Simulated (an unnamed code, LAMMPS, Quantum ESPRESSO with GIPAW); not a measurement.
# Si6Al2H4O17: 17O MQMAS, from peak positions to sites

The model is a hydrous aluminosilicate glass of 29 atoms, Si6Al2H4O17, relaxed by DFT; shifts by GIPAW (PBE, against liquid water), field gradients by PAW. The triple-quantum MAS spectrum is simulated at 9.4 T (54.3 MHz, spin 5/2), sheared, with both axes in ppm so that δ_F1 = δ_iso − (10/17) δ_QIS and the centre of gravity δ_F2 = δ_iso + δ_QIS.

```tsv
ridge	atoms	δ_F1 (ppm)	δ_F2 (ppm)
1	1	110.58	-93.98
2	1	110.29	-127.53
3	1	107.67	-1.42
4	1	107.15	-82.19
5	1	103.83	-16.97
6	1	95.48	-20.26
7	1	95.12	-106.00
8	1	93.44	-38.20
9	1	91.32	-32.37
10	1	91.20	-28.83
11	1	90.87	-13.61
12	1	81.35	4.09
13	1	74.14	4.00
14	1	62.76	-33.05
15	1	62.30	7.22
16	1	61.39	-6.80
17	1	55.09	4.05
```

**Question.** Find δ_iso and P_Q for each ridge.

δ_iso = (17 δ_F1 + 10 δ_F2) / 27 and δ_QIS = (17/27)(δ_F2 − δ_F1) = −6000 (P_Q/ν0)² ppm, with P_Q = |C_Q| (1 + η²/3)^½.

```tsv
ridge	δ_iso (ppm)	P_Q (MHz)	surroundings in the model	mean bond (Å)	bridge angle (°)
1	34.8	7.95	bridging Al-OH-Si	1.792	125
2	22.2	8.57	Si-OH	1.678	-
3	67.3	5.81	bridging Si-O-Si	1.656	128
4	37.0	7.65	bridging Al-OH-Si	1.765	125
5	59.1	6.11	bridging Si-O-Si	1.643	129
6	52.6	5.98	bridging Si-O-Si	1.627	142
7	20.6	7.89	Si-OH	1.627	-
8	44.7	6.38	bridging Si-O-Si	1.626	153
9	45.5	6.18	bridging Si-O-Si	1.623	134
10	46.7	6.09	bridging Si-O-Si	1.622	147
11	52.2	5.68	bridging Si-O-Si	1.635	136
12	52.7	4.89	bridging Al-O-Si	1.728	128
13	48.2	4.66	bridging Al-O-Si	1.689	119
14	27.3	5.44	bridging Al-O-Si	1.648	167
15	41.9	4.13	bridging Al-O-Si	1.691	125
16	36.1	4.59	bridging Al-O-Si	1.688	134
17	36.2	3.97	bridging Al-O-Si	1.646	137
```

The last columns come from the model and can't be read from the spectrum alone. Sites with P_Q over about 8 MHz are hard to excite and would be weak in a measured spectrum. By surroundings the 17O shifts are bridging Si-O-Si: 44.7 to 67.3; bridging Al-O-Si: 27.3 to 52.7; bridging Al-OH-Si: 34.8 to 37.0; Si-OH: 20.6 to 22.2 ppm. Over the 7 sites of class bridging Si-O-Si, δ_iso falls with the mean bridging angle, by 0.66 ppm for each degree (correlation -0.75; few points, so a rough guide). A cell this small, quenched at 10 K/ps, samples local units but gives no reliable shares of them. The protons were placed by hand on the quenched network, so some sit on bridging oxygens, where a real glass might have hydrolysed the bridge. In tests on four oxide crystals this set-up gave field gradients 4 to 9 % above those of a second PAW code at oxygen, and 6 % below at Al in corundum. The k mesh (2×2×2, shifted) is coarse and was not converged for this cell. The reference line of 17O has a scatter of 5.0 ppm.

Wall times in the study that this comes from, which may hold more runs than are used here (PBE, Al2Si6H4O17, 29 atoms, k-mesh 2×2×2), on shared hosts:

| program | run | cutoff | hardware | wall time |
| --- | --- | --- | --- | --- |
| unnamed code | SCF and fields at the nuclei | 420 eV | 4 threads of Arm Neoverse V1 | 7.8 s |

Each time is that of one step. Some steps read the files of earlier runs, which need not all be listed here.

[Logs are printed without paths, hosts, clocks, repeated set-up lines and the standing remarks that a program may print on its own settings, such as how far it seeks lower states.]

[Hosts, paths, dates, database ids (printed as entryN), source tags and the programs' standing remarks are cut or masked in the printed files.]

[Where a shifted k mesh is named, it is that of the shielding runs; field gradients and relaxations by the unnamed code can have run on the unshifted mesh.]

[This study's Quantum ESPRESSO runs used a patched development version (8.0dev).]
